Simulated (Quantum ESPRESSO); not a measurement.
**AlN (6H polytype, cell built by hand): band edges, effective masses and transport**

How do electrons and holes move in AlN (6H polytype, cell built by hand)? Find the band edges, their curvature and the transport coefficients against doping.

Program: Quantum ESPRESSO 7.5. Level of theory: DFT PBEsol, scalar-relativistic, plane waves, GBRV ultrasoft pseudopotentials. Results are calculated unless marked as measured.

## 1. Starting point

It takes space group P6_3mc (No. 186, hexagonal). Conventional cell: a = 3.112 Å, b = 3.112 Å, c = 15.246 Å, α = 90.00°, β = 90.00°, γ = 120.00°. Al has 4 N at 1.91 Å nearest. Nearest to Al lie 4 N at 1.91 Å. N has 4 Al at 1.91 Å nearest. Nearest to N lie 4 Al at 1.91 Å. Farther neighbours and most contacts between anions are not listed.

## 2. A first look on a coarse mesh

A coarse mesh with broad smearing shows cheaply whether there is a gap and how far the cell is from rest. The later settings follow from it.

File probe.in:

```
 &control
    calculation='scf',
    prefix='x',
    outdir='./tmp',
    pseudo_dir='./pseudo',
    tprnfor=.true.,
    tstress=.true.,
    verbosity='high',
 /
 &system
    ibrav=0,
    nat=12,
    ntyp=2,
    ecutwfc=45.0,
    ecutrho=270.0,
    occupations='smearing',
    smearing='gaussian',
    degauss=0.01,
 /
 &electrons
    conv_thr=1.0d-07,
    mixing_beta=0.7,
    electron_maxstep=100,
 /
ATOMIC_SPECIES
 Al     26.9815  Al.upf
 N      14.0070  N.upf
CELL_PARAMETERS angstrom
     3.112000000    0.000000000    0.000000000
    -1.556000000    2.695071000    0.000000000
     0.000000000    0.000000000   15.245624000
ATOMIC_POSITIONS crystal
 Al     0.000000000   0.000000000   0.000000000
 Al     0.333333000   0.666667000   0.166667000
 Al     0.666667000   0.333333000   0.333333000
 Al     0.000000000   0.000000000   0.500000000
 Al     0.666667000   0.333333000   0.666667000
 Al     0.333333000   0.666667000   0.833333000
 N      0.000000000   0.000000000   0.125000000
 N      0.333333000   0.666667000   0.291667000
 N      0.666667000   0.333333000   0.458333000
 N      0.000000000   0.000000000   0.625000000
 N      0.666667000   0.333333000   0.791667000
 N      0.333333000   0.666667000   0.958333000
K_POINTS automatic
 6 6 2 0 0 0
```

Command:

```console
$ OMP_NUM_THREADS=1 mpirun -n 4 pw.x -nk 4 -in probe.in > probe.out
```

The program printed:

```text
Program PWSCF v.7.5

     This program is part of the open-source Quantum ESPRESSO suite
     for quantum simulation of materials; please cite
         "P. Giannozzi et al., J. Phys.:Condens. Matter 21 395502 (2009);
         "P. Giannozzi et al., J. Phys.:Condens. Matter 29 465901 (2017);
         "P. Giannozzi et al., J. Chem. Phys. 152 154105 (2020);
     in publications or presentations arising from this work. More details at

     Message from routine setup:
     using ibrav=0 with symmetry is DISCOURAGED, use correct ibrav instead

     G-vector sticks info
     --------------------
     sticks:   dense  smooth     PW     G-vecs:    dense   smooth      PW
     Sum         649     433    127                64843    35403    5895

     Using Slab Decomposition

     bravais-lattice index     =            0
     lattice parameter (alat)  =       5.8808  a.u.
     unit-cell volume          =     862.8824 (a.u.)^3
     number of atoms/cell      =           12
     number of atomic types    =            2
     number of electrons       =        48.00
     number of Kohn-Sham states=           29
     kinetic-energy cutoff     =      45.0000  Ry
     charge density cutoff     =     270.0000  Ry
     scf convergence threshold =      1.0E-07
     mixing beta               =       0.7000
     number of iterations used =            8  plain     mixing
     Exchange-correlation= SLA  PW   PSX  PSC
                           (   1   4  10   8   0   0   0)

     celldm(1)=   5.880828  celldm(2)=   0.000000  celldm(3)=   0.000000
     celldm(4)=   0.000000  celldm(5)=   0.000000  celldm(6)=   0.000000

     crystal axes: (cart. coord. in units of alat)
               a(1) = (   1.000000   0.000000   0.000000 )
               a(2) = (  -0.500000   0.866025   0.000000 )
               a(3) = (   0.000000   0.000000   4.898979 )

     reciprocal axes: (cart. coord. in units 2 pi/alat)
               b(1) = (  1.000000  0.577350 -0.000000 )
               b(2) = (  0.000000  1.154701  0.000000 )
               b(3) = (  0.000000 -0.000000  0.204124 )

     PseudoPot. # 1 for Al read from file:
     ./pseudo/Al.upf
     Pseudo is Ultrasoft + core correction, Zval =  3.0
     Using radial grid of  893 points,  3 beta functions with:
                l(1) =   0
                l(2) =   1
                l(3) =   2
     Q(r) pseudized with  8 coefficients,  rinner =    0.900   0.900   0.900
                                                       0.900   0.900

     PseudoPot. # 2 for N  read from file:
     ./pseudo/N.upf
     Pseudo is Ultrasoft + core correction, Zval =  5.0
     Using radial grid of  729 points,  4 beta functions with:
                l(1) =   0
                l(2) =   0
                l(3) =   1
                l(4) =   1
     Q(r) pseudized with  8 coefficients,  rinner =    0.900   0.900   0.900

     atomic species   valence    mass     pseudopotential
     Al                3.00    26.98150     Al( 1.00)
     N                 5.00    14.00700     N ( 1.00)

     12 Sym. Ops. (no inversion) found ( 6 have fractional translation)

                                    s                        frac. trans.

      isym =  1     identity

 cryst.   s( 1) = (     1          0          0      )
                  (     0          1          0      )
                  (     0          0          1      )

 cart.    s( 1) = (  1.0000000  0.0000000  0.0000000 )
                  (  0.0000000  1.0000000  0.0000000 )
                  (  0.0000000  0.0000000  1.0000000 )

      isym =  2     180 deg rotation - cart. axis [0,0,1]

 cryst.   s( 2) = (    -1          0          0      )    f =(  0.0000000 )
                  (     0         -1          0      )       (  0.0000000 )
                  (     0          0          1      )       (  0.5000000 )

 cart.    s( 2) = ( -1.0000000  0.0000000  0.0000000 )    f =(  0.0000000 )
                  (  0.0000000 -1.0000000  0.0000000 )       (  0.0000000 )
                  (  0.0000000  0.0000000  1.0000000 )       (  2.4494897 )

      isym =  3      60 deg rotation - cryst. axis [0,0,1]

 cryst.   s( 3) = (     1          1          0      )    f =(  0.0000000 )
                  (    -1          0          0      )       (  0.0000000 )
                  (     0          0          1      )       (  0.5000000 )

 cart.    s( 3) = (  0.5000000 -0.8660254  0.0000000 )    f =(  0.0000000 )
                  (  0.8660254  0.5000000  0.0000000 )       (  0.0000000 )
                  (  0.0000000  0.0000000  1.0000000 )       (  2.4494897 )

      isym =  4      60 deg rotation - cryst. axis [0,0,-1]

 cryst.   s( 4) = (     0         -1          0      )    f =(  0.0000000 )
                  (     1          1          0      )       (  0.0000000 )
                  (     0          0          1      )       (  0.5000000 )

 cart.    s( 4) = (  0.5000000  0.8660254  0.0000000 )    f =(  0.0000000 )
                  ( -0.8660254  0.5000000  0.0000000 )       (  0.0000000 )
                  (  0.0000000  0.0000000  1.0000000 )       (  2.4494897 )

      isym =  5     120 deg rotation - cryst. axis [0,0,1]

 cryst.   s( 5) = (     0          1          0      )
                  (    -1         -1          0      )
                  (     0          0          1      )

 cart.    s( 5) = ( -0.5000000 -0.8660254  0.0000000 )
                  (  0.8660254 -0.5000000  0.0000000 )
                  (  0.0000000  0.0000000  1.0000000 )

      isym =  6     120 deg rotation - cryst. axis [0,0,-1]

 cryst.   s( 6) = (    -1         -1          0      )
                  (     1          0          0      )
                  (     0          0          1      )

 cart.    s( 6) = ( -0.5000000  0.8660254  0.0000000 )
                  ( -0.8660254 -0.5000000  0.0000000 )
                  (  0.0000000  0.0000000  1.0000000 )

      isym =  7     inv. 180 deg rotation - cart. axis [0,1,0]

 cryst.   s( 7) = (     1          0          0      )    f =(  0.0000000 )
                  (    -1         -1          0      )       (  0.0000000 )
                  (     0          0          1      )       (  0.5000000 )

 cart.    s( 7) = (  1.0000000  0.0000000  0.0000000 )    f =(  0.0000000 )
                  (  0.0000000 -1.0000000  0.0000000 )       (  0.0000000 )
                  (  0.0000000  0.0000000  1.0000000 )       (  2.4494897 )

      isym =  8     inv. 180 deg rotation - cart. axis [1,0,0]

 cryst.   s( 8) = (    -1          0          0      )
                  (     1          1          0      )
                  (     0          0          1      )

[...]
occupation numbers
[...]
0.0000   0.0000   0.0000   0.0000   0.0000

          k = 0.0000-0.5774 0.0000 (  4432 PWs)   bands (ev):

[...]
10.3336  10.7873  12.0620  12.2568  13.8823

     occupation numbers
[...]
0.0000   0.0000   0.0000   0.0000   0.0000

          k = 0.0000-0.5774-0.1021 (  4412 PWs)   bands (ev):

[...]
10.5064  10.5064  12.2607  12.2607  13.7333

     occupation numbers
[...]
0.0000   0.0000   0.0000   0.0000   0.0000

          k = 0.1667 0.2887 0.0000 (  4380 PWs)   bands (ev):

[...]
occupation numbers
[...]
k = 0.1667 0.2887-0.1021 (  4412 PWs)   bands (ev):

[...]
occupation numbers
[...]
k = 0.1667 0.4811 0.0000 (  4397 PWs)   bands (ev):

[...]
11.4271  11.8746  12.6601  13.1430  13.7162

     occupation numbers
[...]
0.0000   0.0000   0.0000   0.0000   0.0000

          k = 0.1667 0.4811-0.1021 (  4404 PWs)   bands (ev):

[...]
11.6206  11.6206  12.8852  12.8852  14.0744

     occupation numbers
[...]
0.0000   0.0000   0.0000   0.0000   0.0000

          k = 0.3333 0.5774 0.0000 (  4380 PWs)   bands (ev):

[...]
12.2345  12.2345  12.4842  12.9310  14.0288

     occupation numbers
[...]
1.0000   1.0000   1.0000   1.0000   1.0000   1.0000   1.0000   1.0000
     1.0000   1.0000   1.0000   1.0000   1.0000   1.0000   1.0000   1.0000
     0.0000   0.0000   0.0000   0.0000   0.0000

          k = 0.3333 0.5774-0.1021 (  4368 PWs)   bands (ev):

    -5.7901  -5.7901  -5.7101  -5.7101  -5.6554  -5.6554   2.0453   2.0453
     2.0775   2.0775   2.2715   2.2715   2.9740   2.9740   3.2964   3.2964
     3.5921   3.5921   4.9529   4.9529   5.2892   5.2892   5.5276   5.5276
    12.2709  12.2709  12.7007  12.7007  13.9355

     occupation numbers
     1.0000   1.0000   1.0000   1.0000   1.0000   1.0000   1.0000   1.0000
     1.0000   1.0000   1.0000   1.0000   1.0000   1.0000   1.0000   1.0000
     1.0000   1.0000   1.0000   1.0000   1.0000   1.0000   1.0000   1.0000
     0.0000   0.0000   0.0000   0.0000   0.0000

     the Fermi energy is     9.3078 ev

!    total energy              =    -161.81347679 Ry
     estimated scf accuracy    <       0.00000002 Ry
     smearing contrib. (-TS)   =      -0.00000000 Ry
     internal energy E=F+TS    =    -161.81347679 Ry

     The total energy is F=E-TS. E is the sum of the following terms:
     one-electron contribution =      -7.30683756 Ry
     hartree contribution      =      33.83337960 Ry
     xc contribution           =     -58.57944695 Ry
     ewald contribution        =    -129.76057188 Ry

     convergence has been achieved in  12 iterations

     Forces acting on atoms (cartesian axes, Ry/au):

     atom    1 type  1   force =     0.00000000    0.00000000    0.00287494
     atom    2 type  1   force =     0.00000000    0.00000000   -0.00860036
     atom    3 type  1   force =     0.00000000    0.00000000   -0.00255991
     atom    4 type  1   force =    -0.00000000   -0.00000000    0.00287494
     atom    5 type  1   force =     0.00000000    0.00000000   -0.00860036
     atom    6 type  1   force =    -0.00000000    0.00000000   -0.00255991
     atom    7 type  2   force =     0.00000000    0.00000000    0.00280971
     atom    8 type  2   force =     0.00000000    0.00000000    0.00265774
     atom    9 type  2   force =     0.00000000    0.00000000    0.00281788
     atom   10 type  2   force =     0.00000000   -0.00000000    0.00280971
     atom   11 type  2   force =     0.00000000    0.00000000    0.00265774
     atom   12 type  2   force =     0.00000000    0.00000000    0.00281788
     The non-local contrib.  to forces
     atom    1 type  1   force =     0.00000000    0.00000000   -0.00218247
     atom    2 type  1   force =     0.00000000   -0.00000000   -0.00696062
     atom    3 type  1   force =     0.00000000    0.00000000    0.00234899
     atom    4 type  1   force =    -0.00000000   -0.00000000   -0.00218247
[...]
The ionic contribution  to forces
[...]
The local contribution  to forces
[...]
The core correction contribution to forces
[...]
The Hubbard contrib.    to forces
[...]
The SCF correction term to forces
[...]
atom    5 type  1   force =    -0.00000000    0.00000000    0.00001357
     atom    6 type  1   force =    -0.00000000    0.00000000   -0.00000238
     atom    7 type  2   force =     0.00000000   -0.00000000    0.00001567
     atom    8 type  2   force =    -0.00000000    0.00000000    0.00002197
     atom    9 type  2   force =     0.00000000   -0.00000000   -0.00004447
     atom   10 type  2   force =    -0.00000000    0.00000000    0.00001567
     atom   11 type  2   force =     0.00000000   -0.00000000    0.00002197
     atom   12 type  2   force =    -0.00000000    0.00000000   -0.00004447

     Total force =     0.014945     Total SCF correction =     0.000078

     Computing stress (Cartesian axis) and pressure

          total   stress  (Ry/bohr**3)                   (kbar)     P=      -28.94
  -0.00017259   0.00000000  -0.00000000          -25.39        0.00       -0.00
  -0.00000000  -0.00017259  -0.00000000           -0.00      -25.39       -0.00
  -0.00000000  -0.00000000  -0.00024506           -0.00       -0.00      -36.05

     kinetic stress (kbar)   8815.10     -0.00      0.00
                               -0.00   8815.10      0.00
                                0.00      0.00   8799.68

     local   stress (kbar)  -3594.05      0.00      0.00
                                0.00  -3594.05     -0.00
                                0.00     -0.00  -3722.62

     nonloc. stress (kbar)   2644.29      0.00      0.00
                                0.00   2644.29     -0.00
                                0.00     -0.00   2641.71

     hartree stress (kbar)   1912.39      0.00      0.00
                                0.00   1912.39     -0.00
                                0.00     -0.00   1943.18

     exc-cor stress (kbar)    605.56      0.00      0.00
                                0.00    605.56      0.00
                                0.00      0.00    605.72

     corecor stress (kbar)  -2999.95     -0.00     -0.00
                               -0.00  -2999.95     -0.00
                               -0.00     -0.00  -2999.45

     ewald   stress (kbar)  -7408.73     -0.00      0.00
                               -0.00  -7408.73     -0.00
                                0.00     -0.00  -7304.26

     hubbard stress (kbar)      0.00      0.00      0.00
                                0.00      0.00      0.00
                                0.00      0.00      0.00

     DFT-D   stress (kbar)      0.00      0.00      0.00
[...]
XDM     stress (kbar)      0.00      0.00      0.00
[...]
dft-nl  stress (kbar)      0.00      0.00      0.00
                                0.00      0.00      0.00
                                0.00      0.00      0.00

     TS-vdW  stress (kbar)      0.00      0.00      0.00
                                0.00      0.00      0.00
                                0.00      0.00      0.00

     MDB     stress (kbar)      0.00      0.00      0.00
                                0.00      0.00      0.00
                                0.00      0.00      0.00

     3D-RISM stress (kbar)      0.00      0.00      0.00
                                0.00      0.00      0.00
                                0.00      0.00      0.00

     Writing all to output data dir ./tmp/x.save/ :
     XML data file, charge density, pseudopotentials, collected wavefunctions

   JOB DONE.
```

It took 14 s on 4 MPI ranks of Arm Neoverse V1, shared host; peak memory 0.11 GiB; 54 s of CPU time.

A gap read on the k-mesh alone can miss the band edges.

This step gave:

| Item | Value |
| --- | --- |
| free energy | -2201.5845 eV |
| energy per atom | -183.4654 eV |
| volume per atom | 10.66 Å³ |
| pressure | -2.894 GPa |
| gap on the ground-state mesh | 3.674 eV |

Force by atom:

```tsv
atom	x (eV/Å)	y (eV/Å)	z (eV/Å)	size
Al1	0.000	0.000	0.074	0.074
Al2	0.000	0.000	-0.221	0.221
Al3	0.000	0.000	-0.066	0.066
Al4	0.000	0.000	0.074	0.074
Al5	0.000	0.000	-0.221	0.221
Al6	0.000	0.000	-0.066	0.066
N7	0.000	0.000	0.072	0.072
N8	0.000	0.000	0.068	0.068
N9	0.000	0.000	0.072	0.072
N10	0.000	0.000	0.072	0.072
N11	0.000	0.000	0.068	0.068
N12	0.000	0.000	0.072	0.072
```

The cell starts stretched (-2.9 GPa), and the mesh shows a gap of 3.67 eV.

[end of part 1 of 6]

[Launcher and loader lines and one remark on files are left out of these logs.]

[Logs are printed without paths, hosts, clocks, repeated set-up lines and the standing remarks that a program may print on its own settings, such as how far it seeks lower states.]

[Hosts, paths, dates, database ids (printed as entryN), source tags and the programs' standing remarks are cut or masked in the printed files.]
